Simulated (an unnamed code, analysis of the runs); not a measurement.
# A defect in a wire: (2,2) C nanotube, NO placed on top of one C, part 4 of 5

Aim: how much does this defect scatter, and at which energies?

unnamed code; DFT PBE, plane waves, PAW; relaxation of a wire's period (the session's first sound run).

So far. Step 3 (The wire at its relaxed period): At the computed energy nearest the Fermi level there are 2 channels a spin. Step 4 (Relaxing the junction): The largest force component on a free atom ends at 0.044 eV/Å, under the limit of 0.07. N ends nearest to O at 1.21 Å and C at 1.52 Å.

## 5. Transmission

This step: DFT PBE, plane waves, PAW; transmission of a junction in a wire (unnamed code).

The cell is now read as a scatterer between two semi-infinite leads, named by two sites one period apart. The scattering states in its self-consistent potential are matched to the leads' states at each energy. One point across is taken, as for a wire in vacuum.

Input file input.yaml:

```yaml
crystal:
  lattice:
    - [9.512, 0.0, 0.0]
    - [0.0, 9.512, 0.0]
    - [0.0, 0.0, 23.241624588]
  atoms:
    - { symbol: C, position: [0.620001145, 0.586690418, 0.0] }
    - { symbol: C, position: [0.636341847, 0.442004633, 0.0] }
    - { symbol: C, position: [0.413309582, 0.620001145, 0.055555556] }
    - { symbol: C, position: [0.557995367, 0.636341847, 0.055555556] }
    - { symbol: C, position: [0.442004633, 0.363658153, 0.055555556] }
    - { symbol: C, position: [0.586690418, 0.379998855, 0.055555556] }
    - { symbol: C, position: [0.363658153, 0.557995367, 0.0] }
    - { symbol: C, position: [0.379998855, 0.413309582, 0.0] }
    - { symbol: C, position: [0.620001145, 0.586690418, 0.111111111] }
    - { symbol: C, position: [0.636341847, 0.442004633, 0.111111111] }
    - { symbol: C, position: [0.413309582, 0.620001145, 0.166666667] }
    - { symbol: C, position: [0.557995367, 0.636341847, 0.166666667] }
    - { symbol: C, position: [0.442004633, 0.363658153, 0.166666667] }
    - { symbol: C, position: [0.586690418, 0.379998855, 0.166666667] }
    - { symbol: C, position: [0.363658153, 0.557995367, 0.111111111] }
    - { symbol: C, position: [0.379998855, 0.413309582, 0.111111111] }
    - { symbol: C, position: [0.620001145, 0.586690418, 0.222222222] }
    - { symbol: C, position: [0.636341847, 0.442004633, 0.222222222] }
    - { symbol: C, position: [0.413309582, 0.620001145, 0.277777778] }
    - { symbol: C, position: [0.557995367, 0.636341847, 0.277777778] }
    - { symbol: C, position: [0.442004633, 0.363658153, 0.277777778] }
    - { symbol: C, position: [0.586690418, 0.379998855, 0.277777778] }
    - { symbol: C, position: [0.363658153, 0.557995367, 0.222222222] }
    - { symbol: C, position: [0.379998855, 0.413309582, 0.222222222] }
    - { symbol: C, position: [0.6198364185, 0.5870162308, 0.3338339491] }
    - { symbol: C, position: [0.6354183058, 0.4424338652, 0.333967696] }
    - { symbol: C, position: [0.4125809533, 0.6184462973, 0.3901946507] }
    - { symbol: C, position: [0.5582193286, 0.6365109366, 0.390257049] }
    - { symbol: C, position: [0.4417127244, 0.3625528968, 0.3896997801] }
    - { symbol: C, position: [0.5859072422, 0.3820536523, 0.3901739129] }
    - { symbol: C, position: [0.3642796893, 0.5573587016, 0.3340804075] }
    - { symbol: C, position: [0.3800903797, 0.41228326, 0.3337557243] }
    - { symbol: C, position: [0.6218300783, 0.5924949502, 0.4455159988] }
    - { symbol: C, position: [0.6345876103, 0.4436032377, 0.4464011307] }
    - { symbol: C, position: [0.4127954321, 0.6193671589, 0.5003648554] }
    - { symbol: C, position: [0.5589936954, 0.6430713305, 0.5004351748] }
    - { symbol: C, position: [0.4308550472, 0.3408731564, 0.5005738171] }
    - { symbol: C, position: [0.5969534294, 0.3773262705, 0.500498] }
    - { symbol: C, position: [0.3645956821, 0.5562366771, 0.4457051047] }
    - { symbol: C, position: [0.3785795318, 0.4102827756, 0.445535148] }
    - { symbol: C, position: [0.6226751373, 0.5936103553, 0.5551529673] }
    - { symbol: C, position: [0.6350516636, 0.443208269, 0.5542495892] }
    - { symbol: C, position: [0.4126758467, 0.6195299137, 0.6106931659] }
    - { symbol: C, position: [0.5587471351, 0.6365993673, 0.6104092734] }
    - { symbol: C, position: [0.4409777388, 0.3630596526, 0.6109244487] }
    - { symbol: C, position: [0.5860532358, 0.3817467902, 0.6103837861] }
    - { symbol: C, position: [0.3646024238, 0.5572540903, 0.555223378] }
    - { symbol: C, position: [0.3785524133, 0.4116675134, 0.5552942964] }
    - { symbol: C, position: [0.620001145, 0.586690418, 0.666666667] }
    - { symbol: C, position: [0.636341847, 0.442004633, 0.666666667] }
    - { symbol: C, position: [0.413309582, 0.620001145, 0.722222222] }
    - { symbol: C, position: [0.557995367, 0.636341847, 0.722222222] }
    - { symbol: C, position: [0.442004633, 0.363658153, 0.722222222] }
    - { symbol: C, position: [0.586690418, 0.379998855, 0.722222222] }
    - { symbol: C, position: [0.363658153, 0.557995367, 0.666666667] }
    - { symbol: C, position: [0.379998855, 0.413309582, 0.666666667] }
    - { symbol: C, position: [0.620001145, 0.586690418, 0.777777778] }
    - { symbol: C, position: [0.636341847, 0.442004633, 0.777777778] }
    - { symbol: C, position: [0.413309582, 0.620001145, 0.833333333] }
    - { symbol: C, position: [0.557995367, 0.636341847, 0.833333333] }
    - { symbol: C, position: [0.442004633, 0.363658153, 0.833333333] }
    - { symbol: C, position: [0.586690418, 0.379998855, 0.833333333] }
    - { symbol: C, position: [0.363658153, 0.557995367, 0.777777778] }
    - { symbol: C, position: [0.379998855, 0.413309582, 0.777777778] }
    - { symbol: C, position: [0.620001145, 0.586690418, 0.888888889] }
    - { symbol: C, position: [0.636341847, 0.442004633, 0.888888889] }
    - { symbol: C, position: [0.413309582, 0.620001145, 0.944444444] }
    - { symbol: C, position: [0.557995367, 0.636341847, 0.944444444] }
    - { symbol: C, position: [0.442004633, 0.363658153, 0.944444444] }
    - { symbol: C, position: [0.586690418, 0.379998855, 0.944444444] }
    - { symbol: C, position: [0.363658153, 0.557995367, 0.888888889] }
    - { symbol: C, position: [0.379998855, 0.413309582, 0.888888889] }
    - { symbol: "N", position: [0.4131087275, 0.182661652, 0.4974938365] }
    - { symbol: O, position: [0.3722217113, 0.1298117463, 0.5419499641] }
kpoints:
  mp_grid: { grid: [1, 1, 4] }
scf:
  occupations: { method: fermi_dirac, width: 0.05 }
hamiltonian:
  xc: pbe
output:
  transmission:
    e_range: [-1.5, 1.5]
    de: 0.05
    kmesh: [1, 1]
    reduced_basis: true
    leads: [[64, 0]]
  dos: { projected: true, e_range: [-4, 3] }
  write_potential: true
  write_density: true
  volumetric_format: npy
  elf: true
basis:
  ecutwfc: "340 eV"
```

Launch:

```
dft run input.yaml --threads 8 --pin off --max-ram 16384MiB --backend cpu --events-out ev --progress --plain --runs-dir out
```

Numbers of over 12 decimals in the logs are rounded to 6 here.

What it wrote:

```text
[...]
Crystal: 74 atoms, lattice volume = 2102.859 Å³
Basis set: ecut = 340 eV, 29909 PW (Γ)
Bands: 224, of which v1, the nominal top of the filled ones, is band 150 counted from 1 (149 counted from 0)
Symmetry: 1 space group operations
[...]
k-points: 3 of 4 (time reversal used)
[...]
SCF iter   1: F=—  HF=-18937.133088 eV  |F-HF|=—  |Δ(HF+E_count)|=         —  Δρ=9.15e-3  dr2=1.77e0  ethr=1.77e-3  ⟨swp⟩=7.0  Hψ=3399  notcnv=0  defer=137
[...]
SCF iter  12: F=-18936.970483 eV  HF=-18936.970483 eV  |F-HF|=4.46e-8  |Δ(HF+E_count)|=   5.10e-8  Δρ=1.50e-6  dr2=9.08e-8  ethr=3.34e-11  ⟨swp⟩=31.0  Hψ=5422  notcnv=0
SCF 1 converged in 12 iterations: F = -18936.970483 eV  dr2 = 9.08e-8
[...]
transmission: 4 of 40 steps passed
transmission: 15 of 40 steps passed
[...]
transmission: 40 of 40 steps passed
WARN: The output density's exchange-correlation potential varies sharply where the density is thin. Do not read a vacuum level from v_tot or v_xc, or from such a field of the output density. On a cell that repeats whose density bears no net charge and no dipole along the vacuum's axis use v_es (v_loc + v_h of the components); under efield.dipole_correction with no amplitude use v_es + v_field, which holds any externa [...]
SCF converged after 12 iterations
Free energy (F): -18936.970483 eV
[...]
Internal energy: -18936.760912 eV  (E = F + TS)
E sigma→0 (E₀):  -18936.865698 eV
Entropy (-TS):   -0.209571 eV (-2.832 meV/atom)
Fermi energy:    -0.874751 eV
[...]
--- Band table (eV) ---
  k-point 0: bands = [... 146 lower, -1.1611, -1.0554, -0.9415, -0.8136, -0.7624, -0.7034, -0.6644, -0.5974, ... 70 higher]
  k-point 1: bands = [... 146 lower, -1.1170, -1.0020, -0.9690, -0.8599, -0.8205, -0.7327, -0.5330, -0.4766, ... 70 higher]
  k-point 2: bands = [... 146 lower, -1.0825, -1.0118, -0.9576, -0.9017, -0.8473, -0.7358, -0.4099, -0.3006, ... 70 higher]
--- Transmission ---
  basis      : 641 plane waves across, 40 finite elements along
  points     : 1, standing for a mesh of 1 x 1
[...]
crystal 0  : C8, at the sites [64, 0], period 2.5824 Å, over 15.49 Å; its Hamiltonian steps by up to 26.5 meV: too much for a lead, lay more layers or, if its atoms are ordered, name the step of that order
[...]
channels       : 2.000000e0 a spin
[...]
junction   : crystal 0 to crystal 0, -0.12 to 20.54 Å
    transmission   : 7.349752e-1 a spin
[...]
```

Run time: 5 min. Hardware: 8 threads of Arm Neoverse V1, shared host; peak memory 5.6 GiB.

This step gave:

* energy at zero smearing: -18936.8657 eV
* transmission at the energy nearest the Fermi level, one spin: 0.7350
* step of the lead's Hamiltonian: 26.5 meV

Table of transmission, one spin by energy, zero at the Fermi level:

```tsv
energy (eV)	transmission, one spin
-1.50	0.973
-1.35	0.988
-1.20	0.990
-1.05	0.922
-0.95	0.554
-0.80	0.264
-0.65	0.663
-0.50	0.760
-0.35	0.806
-0.20	1.07
-0.05	0.356
0.00	0.735
0.05	1.62
0.20	1.31
0.35	1.80
0.40	1.80
0.50	1.65
0.65	1.55
0.80	1.74
0.95	1.76
1.05	1.96
1.20	2.44
1.35	2.79
1.50	2.91
```

Table of open channels of the lead, one spin by energy, zero at the Fermi level:

```tsv
energy (eV)	open channels of the lead, one spin
-1.50	1
-1.35	1
-1.20	1
-1.05	1
-0.95	1
-0.80	1
-0.65	1
-0.50	1
-0.35	1
-0.20	2
-0.05	2
0.00	2
0.05	2
0.20	2
0.35	2
0.50	2
0.65	2
0.80	3
0.95	3
1.05	3
1.20	3
1.35	3
1.50	3
```

Projected DOS an atom over height of the atomic layer and energy from the Fermi level.  broadened by a Gaussian of 0.15 eV, since few k-points sample the long cell.

Values in states/eV, 12 rows by 16 columns, each cell a mean:
```
0.207 0.211 0.194 0.202 0.228 0.237 0.257 0.310 0.225 0.264 0.237 0.225 0.217 0.198 0.200 0.215
0.236 0.250 0.268 0.266 0.254 0.205 0.188 0.238 0.447 0.330 0.212 0.242 0.266 0.264 0.261 0.248
0.190 0.175 0.177 0.163 0.155 0.145 0.159 0.268 0.465 0.318 0.165 0.154 0.156 0.169 0.180 0.175
0.291 0.294 0.277 0.281 0.275 0.271 0.201 0.264 0.248 0.271 0.221 0.271 0.282 0.282 0.274 0.293
0.065 0.076 0.089 0.083 0.087 0.114 0.118 0.064 0.146 0.121 0.107 0.101 0.081 0.082 0.090 0.078
0.054 0.040 0.036 0.050 0.044 0.047 0.077 0.054 0.222 0.188 0.075 0.051 0.047 0.049 0.039 0.037
0.056 0.061 0.061 0.057 0.067 0.064 0.082 0.067 0.146 0.118 0.075 0.061 0.062 0.054 0.059 0.061
0.217 0.228 0.223 0.228 0.222 0.243 0.191 0.217 0.255 0.229 0.185 0.216 0.222 0.231 0.227 0.234
0.235 0.222 0.223 0.206 0.250 0.241 0.205 0.221 0.155 0.201 0.210 0.244 0.242 0.212 0.216 0.219
0.282 0.285 0.287 0.288 0.258 0.276 0.345 0.268 0.156 0.250 0.320 0.249 0.259 0.293 0.287 0.278
0.322 0.317 0.320 0.352 0.385 0.389 0.428 0.310 0.169 0.272 0.414 0.382 0.357 0.330 0.328 0.329
0.508 0.514 0.514 0.489 0.448 0.410 0.357 0.541 0.309 0.460 0.398 0.462 0.479 0.501 0.509 0.509
```
Columns: height of the atomic layer (Å) from 0 to 22.0 (not evenly spaced); rows upwards: energy from the Fermi level (eV) from -3.98 to 1.47.

Electrostatic potential energy in the cb plane at fractional x = 0.364, with atoms of C and O within 0.2 Å of it. With pseudopotentials it is smooth inside the atoms' cores, unlike the true potential.

Ten even steps from '0' (-60 eV) to '9' (4 eV), each cell a mean:
```
99999999999999999999999999999999999999999999
99999999999999999999999999999999999999999999
99999999999999999999999999999999999999999999
99999999999999999999999999999999999999999999
99999999999999999999999999999999999999999999
99999999999999999999999999999999999999999999
99999999999999999999999999999999999999999999
98778999977899998789999878999987899998789999
77436877753687785358777535877853587786358778
26546512654651265355115536511553651156456215
06777300577730047774004777300477740047774003
47898623789862378986226888623689873368987326
58998745789874578987457898744789874478987547
16888300688840058884005888400588850048885004
27877401687850168785005777501587851158786105
78878867887886788788667767866887887788788778
99999999999999999899998878899998999999899999
99999999999999999999999888999999999999999999
99999999999999999999998647899999999999999999
99999999999999999999998424347999999999999999
99999999999999999999999764114999999999999999
99999999999999999999999997336999999999999999
99999999999999999999999999889999999999999999
99999999999999999999999999999999999999999999
```
Columns run along c (16.0 Å, from fractional 0.13 to 0.82 of the cell; values clipped at the 3rd and 97th percentile), rows up along b (9.5 Å). Atoms in or near the plane, at fractional coordinates: C at (0.22, 0.56), C at (0.22, 0.41), C at (0.33, 0.56), C at (0.33, 0.41), C at (0.45, 0.56), C at (0.45, 0.41), C at (0.56, 0.56), C at (0.56, 0.41), C at (0.67, 0.56), C at (0.67, 0.41), C at (0.78, 0.56), C at (0.78, 0.41), O at (0.54, 0.13).

ELF in the cb plane at fractional x = 0.364, with atoms of C and O within 0.2 Å of it. It is the smooth field of the valence electrons, not physical close to the nuclei.

Values, 13 rows by 16 columns, each cell a mean:
```
0.00 0.00 0.00 0.00 0.00 0.00 0.00 0.02 0.24 0.08 0.00 0.00 0.00 0.00 0.00 0.00
0.03 0.01 0.06 0.01 0.02 0.04 0.00 0.01 0.00 0.01 0.03 0.00 0.05 0.02 0.01 0.06
0.21 0.04 0.34 0.07 0.14 0.28 0.02 0.22 0.07 0.11 0.28 0.02 0.28 0.15 0.07 0.33
0.48 0.18 0.64 0.25 0.38 0.57 0.14 0.56 0.29 0.34 0.60 0.15 0.56 0.39 0.25 0.63
0.74 0.64 0.71 0.67 0.72 0.72 0.62 0.70 0.70 0.71 0.72 0.62 0.72 0.73 0.68 0.71
0.68 0.46 0.63 0.53 0.65 0.67 0.44 0.65 0.59 0.61 0.65 0.43 0.66 0.65 0.54 0.63
0.36 0.70 0.16 0.63 0.46 0.26 0.74 0.22 0.57 0.54 0.21 0.74 0.26 0.47 0.63 0.16
0.58 0.46 0.52 0.50 0.57 0.55 0.44 0.52 0.54 0.55 0.54 0.44 0.56 0.57 0.51 0.52
0.71 0.66 0.68 0.68 0.71 0.69 0.63 0.64 0.66 0.67 0.69 0.66 0.69 0.71 0.68 0.68
0.35 0.19 0.43 0.23 0.30 0.35 0.14 0.55 0.22 0.18 0.33 0.18 0.39 0.30 0.23 0.43
0.08 0.02 0.13 0.03 0.05 0.05 0.49 0.71 0.68 0.61 0.04 0.01 0.11 0.06 0.03 0.13
0.01 0.00 0.01 0.00 0.00 0.03 0.62 0.54 0.71 0.66 0.04 0.00 0.01 0.01 0.00 0.01
0.00 0.00 0.00 0.00 0.00 0.01 0.14 0.12 0.77 0.42 0.01 0.00 0.00 0.00 0.00 0.00
```
Columns run along c (16.0 Å, from fractional 0.18 to 0.87 of the cell), rows up along b (9.5 Å). Atoms in or near the plane, at fractional coordinates: C at (0.22, 0.56), C at (0.22, 0.41), C at (0.33, 0.56), C at (0.33, 0.41), C at (0.45, 0.56), C at (0.45, 0.41), C at (0.56, 0.56), C at (0.56, 0.41), C at (0.67, 0.56), C at (0.67, 0.41), C at (0.78, 0.56), C at (0.78, 0.41), O at (0.54, 0.13).

Valence density in the cb plane at fractional x = 0.364, with atoms of C and O within 0.2 Å of it. It is the smooth field of the valence electrons, not physical close to the nuclei.

Values in e/Å³, 13 rows by 16 columns, each cell a mean:
```
0.0 0.0 0.0 0.0 0.0 0.0 0.0 0.0 0.0 0.0 0.0 0.0 0.0 0.0 0.0 0.0
0.0 0.0 0.0 0.0 0.0 0.0 0.0 0.0 0.0 0.0 0.0 0.0 0.0 0.0 0.0 0.0
0.0 0.0 0.0 0.0 0.0 0.0 0.0 0.0 0.0 0.0 0.0 0.0 0.0 0.0 0.0 0.0
0.1 0.1 0.2 0.1 0.1 0.2 0.1 0.2 0.1 0.1 0.2 0.1 0.2 0.1 0.1 0.2
0.9 0.7 1.0 0.7 0.8 0.9 0.7 1.0 0.8 0.8 1.0 0.7 0.9 0.8 0.7 1.0
1.2 1.6 0.9 1.5 1.3 1.1 1.7 1.0 1.5 1.4 1.0 1.7 1.1 1.3 1.5 0.9
0.6 1.5 0.3 1.3 0.8 0.4 1.6 0.3 1.1 1.0 0.3 1.6 0.4 0.9 1.3 0.3
0.9 1.5 0.6 1.4 1.0 0.7 1.6 0.6 1.3 1.2 0.7 1.6 0.7 1.1 1.4 0.6
0.6 0.6 0.5 0.6 0.6 0.6 0.7 0.8 0.8 0.6 0.6 0.7 0.6 0.6 0.6 0.5
0.1 0.1 0.1 0.1 0.1 0.1 0.1 0.7 0.3 0.1 0.1 0.1 0.1 0.1 0.1 0.1
0.0 0.0 0.0 0.0 0.0 0.0 0.2 1.5 2.7 0.6 0.0 0.0 0.0 0.0 0.0 0.0
0.0 0.0 0.0 0.0 0.0 0.0 0.1 0.6 4.0 0.9 0.0 0.0 0.0 0.0 0.0 0.0
0.0 0.0 0.0 0.0 0.0 0.0 0.0 0.1 0.4 0.1 0.0 0.0 0.0 0.0 0.0 0.0
```
Columns run along c (16.0 Å, from fractional 0.18 to 0.87 of the cell), rows up along b (9.5 Å). Atoms in or near the plane, at fractional coordinates: C at (0.22, 0.56), C at (0.22, 0.41), C at (0.33, 0.56), C at (0.33, 0.41), C at (0.45, 0.56), C at (0.45, 0.41), C at (0.56, 0.56), C at (0.56, 0.41), C at (0.67, 0.56), C at (0.67, 0.41), C at (0.78, 0.56), C at (0.78, 0.41), O at (0.54, 0.13).

The transmission at the computed energy nearest the Fermi level is 0.735, with 2 channels a spin open in the lead. The lead's Hamiltonian steps by 26.5 meV, which the program calls too much for a lead.

## 6. Landauer integrals

This step: Landauer integrals over the computed T(E), interpolated linearly between its energies (analysis of the runs above).

Conductance and thermopower are moments of T(E) over the thermal window.

This step gave:

| Property | Result |
| --- | --- |
| conductance at 300 K, interpolated from T(E) | 0.8690 G₀ |

(Part 4 of 5 ends here.)

[Logs are printed without paths, hosts, clocks, repeated set-up lines and the standing remarks that a program may print on its own settings, such as how far it seeks lower states.]

[Hosts, paths, dates, database ids (printed as entryN), source tags and the programs' standing remarks are cut or masked in the printed files.]
